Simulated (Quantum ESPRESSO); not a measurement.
# Cr(100), 5 layers: cutoff convergence, part 2 of 5

Aim: how far one choice must go before the vacuum level and the energy of Cr(100), 5 layers stand still, and what it costs.

Quantum ESPRESSO 7.5; plane-wave DFT, PBE, SSSP efficiency pseudopotentials.

So far. Step 2 (Ground state: ecutwfc 68 Ry, ecutrho 544 Ry): Inside the slab this potential holds the local part of the pseudopotentials, which can be repulsive at the nuclei; only its value in the vacuum has a meaning of its own.

## (3) SCF with pw.x: ecutwfc 56 Ry, ecutrho 448 Ry

c1.in

```
&control
  prefix = 'c1'
  outdir = './out'
  pseudo_dir = './pseudo'
  calculation = 'scf'
  tprnfor = .true.
/
&system
  ibrav = 0
  nat = 5
  ntyp = 2
  ecutwfc = 56
  ecutrho = 448
  occupations = 'smearing'
  smearing = 'mv'
  degauss = 0.02
  assume_isolated = 'esm'
  esm_bc = 'bc1'
  nspin = 2
  starting_magnetization(1) = 0.33
  starting_magnetization(2) = -0.33
/
&electrons
  conv_thr = 1e-07
  mixing_beta = 0.4
  electron_maxstep = 120
  mixing_mode = 'local-TF'
/
ATOMIC_SPECIES
  Cr  51.9961  cr_pbe_v1.5.uspp.F.UPF
  Cr2 51.9961  cr_pbe_v1.5.uspp.F.UPF
CELL_PARAMETERS angstrom
  2.88000000000000 0.00000000000000 0.00000000000000
  0.00000000000000 2.88000000000000 0.00000000000000
  0.00000000000000 0.00000000000000 21.76000000000000
ATOMIC_POSITIONS crystal
  Cr  0.000000000000 0.000000000000 -0.132352941176
  Cr2 0.500000000000 0.500000000000 -0.066176470588
  Cr  0.000000000000 0.000000000000 0.000000000000
  Cr2 0.500000000000 0.500000000000 0.066176470588
  Cr  0.000000000000 0.000000000000 0.132352941176
K_POINTS automatic
  8 8 1 0 0 0
```

The run is started by

```sh
> OMP_NUM_THREADS=1 mpirun -n 4 pw.x -nk 4 -in c1.in > c1.out
```

The log of the run:

```text
[banner, memory and clock lines left out]
Program PWSCF v.7.5 starts
[...]
Message from routine setup:
[...]
number of electrons       =        70.00
     number of Kohn-Sham states=           42
     kinetic-energy cutoff     =      56.0000  Ry
     charge density cutoff     =     448.0000  Ry
[...]
number of k points=    15  Marzari-Vanderbilt smearing, width (Ry)=  0.0200
[...]
Dense  grid:   195013 G-vectors     FFT dimensions: (  40,  40, 288)
[...]
negative rho (up, down):  2.709E-03 2.394E-03
     Starting wfcs are   50 randomized atomic wfcs
[...]
negative rho (up, down):  7.666E-03 7.747E-03
[...]
estimated scf accuracy    <       6.92680319 Ry
     total magnetization       =     2.60 Bohr mag/cell
     absolute magnetization    =    11.51 Bohr mag/cell
[...]
negative rho (up, down):  2.844E-02 2.723E-02
[...]
estimated scf accuracy    <       3.12836491 Ry
     total magnetization       =     3.00 Bohr mag/cell
     absolute magnetization    =    12.29 Bohr mag/cell
[...]
negative rho (up, down):  1.925E-02 2.095E-02
[...]
estimated scf accuracy    <       0.73183763 Ry
     total magnetization       =     3.90 Bohr mag/cell
     absolute magnetization    =    14.21 Bohr mag/cell
[...]
negative rho (up, down):  1.532E-02 1.910E-02
[...]
estimated scf accuracy    <       0.05479370 Ry
     total magnetization       =     4.02 Bohr mag/cell
     absolute magnetization    =    13.66 Bohr mag/cell
[...]
negative rho (up, down):  1.464E-02 2.059E-02
[...]
estimated scf accuracy    <       0.03672975 Ry
     total magnetization       =     4.07 Bohr mag/cell
     absolute magnetization    =    12.95 Bohr mag/cell
[...]
negative rho (up, down):  1.406E-02 2.012E-02
[...]
estimated scf accuracy    <       0.01023874 Ry
     total magnetization       =     4.23 Bohr mag/cell
     absolute magnetization    =    12.91 Bohr mag/cell
[...]
negative rho (up, down):  1.329E-02 1.946E-02
[...]
estimated scf accuracy    <       0.00382615 Ry
     total magnetization       =     4.25 Bohr mag/cell
     absolute magnetization    =    12.66 Bohr mag/cell
[...]
negative rho (up, down):  1.183E-02 1.766E-02
[...]
estimated scf accuracy    <       0.00298284 Ry
     total magnetization       =     4.27 Bohr mag/cell
     absolute magnetization    =    12.46 Bohr mag/cell
[...]
negative rho (up, down):  1.153E-02 1.723E-02
[...]
estimated scf accuracy    <       0.00469765 Ry
     total magnetization       =     4.24 Bohr mag/cell
     absolute magnetization    =    12.09 Bohr mag/cell
[...]
negative rho (up, down):  9.000E-03 1.390E-02
[...]
estimated scf accuracy    <       0.00296642 Ry
     total magnetization       =     4.23 Bohr mag/cell
     absolute magnetization    =    12.05 Bohr mag/cell
[...]
negative rho (up, down):  7.548E-03 1.204E-02
[...]
estimated scf accuracy    <       0.01465089 Ry
     total magnetization       =     4.22 Bohr mag/cell
     absolute magnetization    =    11.70 Bohr mag/cell
[...]
negative rho (up, down):  6.698E-03 1.103E-02
[...]
estimated scf accuracy    <       0.00352551 Ry
     total magnetization       =     4.18 Bohr mag/cell
     absolute magnetization    =    11.50 Bohr mag/cell
[...]
negative rho (up, down):  5.819E-03 1.005E-02
[...]
estimated scf accuracy    <       0.00080236 Ry
     total magnetization       =     4.16 Bohr mag/cell
     absolute magnetization    =    11.49 Bohr mag/cell
[...]
negative rho (up, down):  5.568E-03 9.802E-03
[...]
estimated scf accuracy    <       0.00039382 Ry
     total magnetization       =     4.15 Bohr mag/cell
     absolute magnetization    =    11.43 Bohr mag/cell
[...]
negative rho (up, down):  5.208E-03 9.414E-03
[...]
estimated scf accuracy    <       0.00009542 Ry
     total magnetization       =     4.16 Bohr mag/cell
     absolute magnetization    =    11.43 Bohr mag/cell
[...]
negative rho (up, down):  5.015E-03 9.185E-03
[...]
estimated scf accuracy    <       0.00008162 Ry
     total magnetization       =     4.16 Bohr mag/cell
     absolute magnetization    =    11.41 Bohr mag/cell
[...]
negative rho (up, down):  4.919E-03 9.080E-03
[...]
estimated scf accuracy    <       0.00001004 Ry
     total magnetization       =     4.16 Bohr mag/cell
     absolute magnetization    =    11.41 Bohr mag/cell
[...]
negative rho (up, down):  4.939E-03 9.102E-03
[...]
estimated scf accuracy    <       0.00000567 Ry
     total magnetization       =     4.16 Bohr mag/cell
     absolute magnetization    =    11.40 Bohr mag/cell
[...]
negative rho (up, down):  4.928E-03 9.087E-03
[...]
estimated scf accuracy    <       0.00000343 Ry
     total magnetization       =     4.16 Bohr mag/cell
     absolute magnetization    =    11.40 Bohr mag/cell
[...]
negative rho (up, down):  4.959E-03 9.131E-03
[...]
estimated scf accuracy    <       0.00000430 Ry
     total magnetization       =     4.16 Bohr mag/cell
     absolute magnetization    =    11.39 Bohr mag/cell
[...]
negative rho (up, down):  4.956E-03 9.128E-03
[...]
estimated scf accuracy    <       0.00000267 Ry
     total magnetization       =     4.17 Bohr mag/cell
     absolute magnetization    =    11.40 Bohr mag/cell
[...]
negative rho (up, down):  4.921E-03 9.085E-03
[...]
estimated scf accuracy    <       0.00000296 Ry
     total magnetization       =     4.16 Bohr mag/cell
     absolute magnetization    =    11.40 Bohr mag/cell
[...]
negative rho (up, down):  4.901E-03 9.059E-03
[...]
estimated scf accuracy    <       0.00000786 Ry
     total magnetization       =     4.16 Bohr mag/cell
     absolute magnetization    =    11.39 Bohr mag/cell
[...]
negative rho (up, down):  4.915E-03 9.075E-03
[...]
estimated scf accuracy    <       0.00000380 Ry
     total magnetization       =     4.16 Bohr mag/cell
     absolute magnetization    =    11.39 Bohr mag/cell
[...]
negative rho (up, down):  4.906E-03 9.065E-03
[...]
estimated scf accuracy    <       0.00000240 Ry
     total magnetization       =     4.16 Bohr mag/cell
     absolute magnetization    =    11.39 Bohr mag/cell
[...]
negative rho (up, down):  4.932E-03 9.101E-03
[...]
estimated scf accuracy    <       0.00000374 Ry
     total magnetization       =     4.16 Bohr mag/cell
     absolute magnetization    =    11.39 Bohr mag/cell
[...]
negative rho (up, down):  4.903E-03 9.065E-03
[...]
estimated scf accuracy    <       0.00000115 Ry
     total magnetization       =     4.16 Bohr mag/cell
     absolute magnetization    =    11.38 Bohr mag/cell
[...]
negative rho (up, down):  4.902E-03 9.063E-03
[...]
estimated scf accuracy    <       0.00000042 Ry
     total magnetization       =     4.16 Bohr mag/cell
     absolute magnetization    =    11.38 Bohr mag/cell
[...]
negative rho (up, down):  4.905E-03 9.067E-03
[...]
estimated scf accuracy    <       0.00000041 Ry
     total magnetization       =     4.16 Bohr mag/cell
     absolute magnetization    =    11.38 Bohr mag/cell
[...]
negative rho (up, down):  4.898E-03 9.061E-03
[...]
estimated scf accuracy    <       0.00000019 Ry
     total magnetization       =     4.16 Bohr mag/cell
     absolute magnetization    =    11.38 Bohr mag/cell
[...]
negative rho (up, down):  4.899E-03 9.062E-03
[...]
estimated scf accuracy    <       0.00000051 Ry
     total magnetization       =     4.16 Bohr mag/cell
     absolute magnetization    =    11.38 Bohr mag/cell
[...]
negative rho (up, down):  4.898E-03 9.062E-03
[...]
estimated scf accuracy    <       0.00000026 Ry
     total magnetization       =     4.16 Bohr mag/cell
     absolute magnetization    =    11.38 Bohr mag/cell
[...]
negative rho (up, down):  4.898E-03 9.061E-03
[...]
estimated scf accuracy    <       0.00000027 Ry
     total magnetization       =     4.16 Bohr mag/cell
     absolute magnetization    =    11.38 Bohr mag/cell
[...]
negative rho (up, down):  4.900E-03 9.063E-03
[...]
estimated scf accuracy    <       0.00000026 Ry
     total magnetization       =     4.16 Bohr mag/cell
     absolute magnetization    =    11.38 Bohr mag/cell
[...]
negative rho (up, down):  4.899E-03 9.063E-03
[...]
estimated scf accuracy    <       0.00000024 Ry
     total magnetization       =     4.16 Bohr mag/cell
     absolute magnetization    =    11.38 Bohr mag/cell
[...]
negative rho (up, down):  4.900E-03 9.064E-03
[...]
estimated scf accuracy    <       0.00000023 Ry
     total magnetization       =     4.16 Bohr mag/cell
     absolute magnetization    =    11.38 Bohr mag/cell
[...]
negative rho (up, down):  4.886E-03 9.051E-03
[...]
estimated scf accuracy    <       0.00000025 Ry
     total magnetization       =     4.16 Bohr mag/cell
     absolute magnetization    =    11.38 Bohr mag/cell
[...]
negative rho (up, down):  4.879E-03 9.042E-03
[...]
estimated scf accuracy    <       0.00000020 Ry
     total magnetization       =     4.16 Bohr mag/cell
     absolute magnetization    =    11.37 Bohr mag/cell
[...]
negative rho (up, down):  4.883E-03 9.046E-03
[...]
estimated scf accuracy    <       0.00000017 Ry
     total magnetization       =     4.16 Bohr mag/cell
     absolute magnetization    =    11.37 Bohr mag/cell
[...]
negative rho (up, down):  4.886E-03 9.048E-03
[...]
estimated scf accuracy    <       0.00000012 Ry
     total magnetization       =     4.16 Bohr mag/cell
     absolute magnetization    =    11.37 Bohr mag/cell
[...]
negative rho (up, down):  4.885E-03 9.048E-03
[...]
the Fermi energy is    -3.6885 ev
!    total energy              =    -877.23809892 Ry
     estimated scf accuracy    <          7.6E-09 Ry
     smearing contrib. (-TS)   =       0.00176159 Ry
     internal energy E=F+TS    =    -877.23986051 Ry
[...]
one-electron contribution =    9039.53420467 Ry
     hartree contribution      =   -4538.11201261 Ry
     xc contribution           =    -112.42085187 Ry
     ewald contribution        =   -5266.24120069 Ry
     total magnetization       =     4.16 Bohr mag/cell
     absolute magnetization    =    11.37 Bohr mag/cell
     convergence has been achieved in  41 iterations
     negative rho (up, down):  4.885E-03 9.048E-03
[...]
Total force =     0.034966     Total SCF correction =     0.000486
[...]
```

The job ended after 5.2 min (4 MPI ranks of Arm Neoverse V1, shared host; peak memory 1.4 GiB).

Read from the output:

```
free energy                                                    : -11935.4324 eV
Fermi energy                                                   : -3.688 eV
site moments                                                   : 2.681, -1.653, 1.383, -1.653, 2.681 μB
vacuum line at the lower end of the cell, over the Fermi level : 3.688 eV
vacuum line at the upper end of the cell, over the Fermi level : 3.688 eV
```

The program's own clock; routines nest. Time by routine:

| routine | wall time (s) | calls |
| --- | --- | --- |
| PWSCF | 309.6 | 1 |
| electrons | 304.5 | 1 |
| c_bands | 209.5 | 41 |
| cegterg | 181.7 | 328 |
| h_psi | 111.2 | 2546 |
| fftw | 87.32 | 92504 |
| vloc_psi | 82.12 | 2546 |
| sum_band | 45.13 | 41 |
| calbec | 19.12 | 2906 |
| mix_rho | 17.17 | 41 |
| v_of_rho | 16.68 | 42 |
| newd | 15.72 | 42 |
| add_vuspsi | 14.59 | 2546 |
| s_psi | 14.34 | 2546 |

Counted from each run's own zero (the Fermi level), the vacuum level differs from the first run's by +2 meV.

## (4) Self-consistent run: ecutwfc 45 Ry, ecutrho 360 Ry

c2.in is the input of step 3 with these lines changed:

```diff
@@ -1,3 +1,3 @@
 &control
-  prefix = 'c1'
+  prefix = 'c2'
   outdir = './out'
@@ -11,4 +11,4 @@
   ntyp = 2
-  ecutwfc = 56
-  ecutrho = 448
+  ecutwfc = 45
+  ecutrho = 360
   occupations = 'smearing'
```

The run is started by

```sh
> OMP_NUM_THREADS=1 mpirun -n 4 pw.x -nk 4 -in c2.in > c2.out
```

The log of the run:

```text
[banner, memory and clock lines left out]
Program PWSCF v.7.5 starts
[...]
Message from routine setup:
[...]
number of electrons       =        70.00
     number of Kohn-Sham states=           42
     kinetic-energy cutoff     =      45.0000  Ry
     charge density cutoff     =     360.0000  Ry
[...]
number of k points=    15  Marzari-Vanderbilt smearing, width (Ry)=  0.0200
[...]
Dense  grid:   140669 G-vectors     FFT dimensions: (  36,  36, 250)
[...]
negative rho (up, down):  3.761E-03 3.313E-03
     Starting wfcs are   50 randomized atomic wfcs
[...]
negative rho (up, down):  1.113E-02 8.470E-03
[...]
estimated scf accuracy    <       7.75981587 Ry
     total magnetization       =     2.30 Bohr mag/cell
     absolute magnetization    =    11.24 Bohr mag/cell
[...]
negative rho (up, down):  2.901E-02 2.662E-02
[...]
estimated scf accuracy    <       3.28648932 Ry
     total magnetization       =     3.09 Bohr mag/cell
     absolute magnetization    =    12.22 Bohr mag/cell
[...]
negative rho (up, down):  1.941E-02 2.091E-02
[...]
estimated scf accuracy    <       0.71512455 Ry
     total magnetization       =     3.87 Bohr mag/cell
     absolute magnetization    =    14.20 Bohr mag/cell
[...]
negative rho (up, down):  1.485E-02 1.976E-02
[...]
estimated scf accuracy    <       0.06131962 Ry
     total magnetization       =     4.04 Bohr mag/cell
     absolute magnetization    =    13.67 Bohr mag/cell
[...]
negative rho (up, down):  1.346E-02 2.096E-02
[...]
estimated scf accuracy    <       0.04157701 Ry
     total magnetization       =     4.07 Bohr mag/cell
     absolute magnetization    =    12.94 Bohr mag/cell
[...]
negative rho (up, down):  1.243E-02 1.987E-02
[...]
estimated scf accuracy    <       0.01077237 Ry
     total magnetization       =     4.21 Bohr mag/cell
     absolute magnetization    =    12.91 Bohr mag/cell
[...]
negative rho (up, down):  1.168E-02 1.918E-02
[...]
estimated scf accuracy    <       0.00715172 Ry
     total magnetization       =     4.22 Bohr mag/cell
     absolute magnetization    =    12.59 Bohr mag/cell
[...]
negative rho (up, down):  1.001E-02 1.677E-02
[...]
estimated scf accuracy    <       0.00181591 Ry
     total magnetization       =     4.29 Bohr mag/cell
     absolute magnetization    =    12.47 Bohr mag/cell
[...]
negative rho (up, down):  9.742E-03 1.639E-02
[...]
estimated scf accuracy    <       0.00170372 Ry
     total magnetization       =     4.26 Bohr mag/cell
     absolute magnetization    =    12.14 Bohr mag/cell
[...]
negative rho (up, down):  7.673E-03 1.373E-02
[...]
estimated scf accuracy    <       0.00150100 Ry
     total magnetization       =     4.26 Bohr mag/cell
     absolute magnetization    =    12.11 Bohr mag/cell
[...]
negative rho (up, down):  6.544E-03 1.199E-02
[...]
estimated scf accuracy    <       0.00145890 Ry
     total magnetization       =     4.21 Bohr mag/cell
     absolute magnetization    =    11.69 Bohr mag/cell
[...]
negative rho (up, down):  4.961E-03 1.004E-02
[...]
estimated scf accuracy    <       0.00059994 Ry
     total magnetization       =     4.18 Bohr mag/cell
     absolute magnetization    =    11.51 Bohr mag/cell
[...]
negative rho (up, down):  4.790E-03 9.836E-03
[...]
estimated scf accuracy    <       0.00047797 Ry
     total magnetization       =     4.14 Bohr mag/cell
     absolute magnetization    =    11.31 Bohr mag/cell
[...]
negative rho (up, down):  4.347E-03 9.455E-03
[...]
estimated scf accuracy    <       0.00015003 Ry
     total magnetization       =     4.15 Bohr mag/cell
     absolute magnetization    =    11.29 Bohr mag/cell
[...]
negative rho (up, down):  3.923E-03 8.959E-03
[...]
estimated scf accuracy    <       0.00011136 Ry
     total magnetization       =     4.16 Bohr mag/cell
     absolute magnetization    =    11.33 Bohr mag/cell
[...]
negative rho (up, down):  3.746E-03 8.760E-03
[...]
estimated scf accuracy    <       0.00000838 Ry
     total magnetization       =     4.16 Bohr mag/cell
     absolute magnetization    =    11.32 Bohr mag/cell
[...]
negative rho (up, down):  3.752E-03 8.812E-03
[...]
estimated scf accuracy    <       0.00002933 Ry
     total magnetization       =     4.16 Bohr mag/cell
     absolute magnetization    =    11.32 Bohr mag/cell
[...]
negative rho (up, down):  3.721E-03 8.774E-03
[...]
estimated scf accuracy    <       0.00000397 Ry
     total magnetization       =     4.16 Bohr mag/cell
     absolute magnetization    =    11.34 Bohr mag/cell
[...]
negative rho (up, down):  3.705E-03 8.764E-03
[...]
estimated scf accuracy    <       0.00000797 Ry
     total magnetization       =     4.16 Bohr mag/cell
     absolute magnetization    =    11.34 Bohr mag/cell
[...]
negative rho (up, down):  3.702E-03 8.756E-03
[...]
estimated scf accuracy    <       0.00000273 Ry
     total magnetization       =     4.16 Bohr mag/cell
     absolute magnetization    =    11.34 Bohr mag/cell
[...]
negative rho (up, down):  3.699E-03 8.755E-03
[...]
estimated scf accuracy    <       0.00000041 Ry
     total magnetization       =     4.16 Bohr mag/cell
     absolute magnetization    =    11.35 Bohr mag/cell
[...]
negative rho (up, down):  3.700E-03 8.762E-03
[...]
estimated scf accuracy    <       0.00000037 Ry
     total magnetization       =     4.16 Bohr mag/cell
     absolute magnetization    =    11.35 Bohr mag/cell
[...]
negative rho (up, down):  3.704E-03 8.769E-03
[...]
estimated scf accuracy    <       0.00000012 Ry
     total magnetization       =     4.16 Bohr mag/cell
     absolute magnetization    =    11.35 Bohr mag/cell
[...]
negative rho (up, down):  3.705E-03 8.767E-03
[...]
the Fermi energy is    -3.6740 ev
!    total energy              =    -877.23725402 Ry
     estimated scf accuracy    <       0.00000005 Ry
     smearing contrib. (-TS)   =       0.00175964 Ry
     internal energy E=F+TS    =    -877.23901366 Ry
[...]
one-electron contribution =    9039.46135451 Ry
     hartree contribution      =   -4538.03932434 Ry
     xc contribution           =    -112.41984314 Ry
     ewald contribution        =   -5266.24120069 Ry
     total magnetization       =     4.16 Bohr mag/cell
     absolute magnetization    =    11.36 Bohr mag/cell
     convergence has been achieved in  24 iterations
     negative rho (up, down):  3.705E-03 8.767E-03
[...]
Total force =     0.034858     Total SCF correction =     0.000935
[...]
```

Wall time 2.8 min (4 MPI ranks); peak memory 1.1 GiB; 11 min of CPU time.

Read from the output:

* free energy: -11935.4209 eV
* Fermi energy: -3.674 eV
* absolute magnetization: 11.36 μB
* site moments: 2.681, -1.651, 1.379, -1.651, 2.681 μB
* vacuum line at the lower end of the cell, over the Fermi level: 3.674 eV
* vacuum line at the upper end of the cell, over the Fermi level: 3.674 eV

The program's own clock; routines nest. Time by routine:

| routine | wall time (s) | calls |
| --- | --- | --- |
| PWSCF | 170.4 | 1 |
| electrons | 166.5 | 1 |
| c_bands | 124.1 | 24 |
| cegterg | 110.8 | 192 |
| h_psi | 70.23 | 2107 |
| fftw | 57.79 | 64132 |
| vloc_psi | 54.91 | 2107 |
| sum_band | 21.05 | 24 |
| calbec | 9.65 | 2331 |
| mix_rho | 7.76 | 24 |
| add_vuspsi | 7.67 | 2107 |
| s_psi | 7.53 | 2107 |
| h_psi:calbec | 7.42 | 2107 |
| v_of_rho | 6.8 | 25 |

Counted from each run's own zero (the Fermi level), the vacuum level differs from the first run's by -12 meV.

(Continued in part 3 of 5.)

[Logs are printed without paths, hosts, clocks, repeated set-up lines and the standing remarks that a program may print on its own settings, such as how far it seeks lower states.]

[Hosts, paths, dates, database ids (printed as entryN), source tags and the programs' standing remarks are cut or masked in the printed files.]

[Maps of the electrostatic potential energy from the unnamed code leave out the sawtooth potential of an applied field or a dipole correction, so their vacuum need not be flat; planar profiles and work functions include it.]
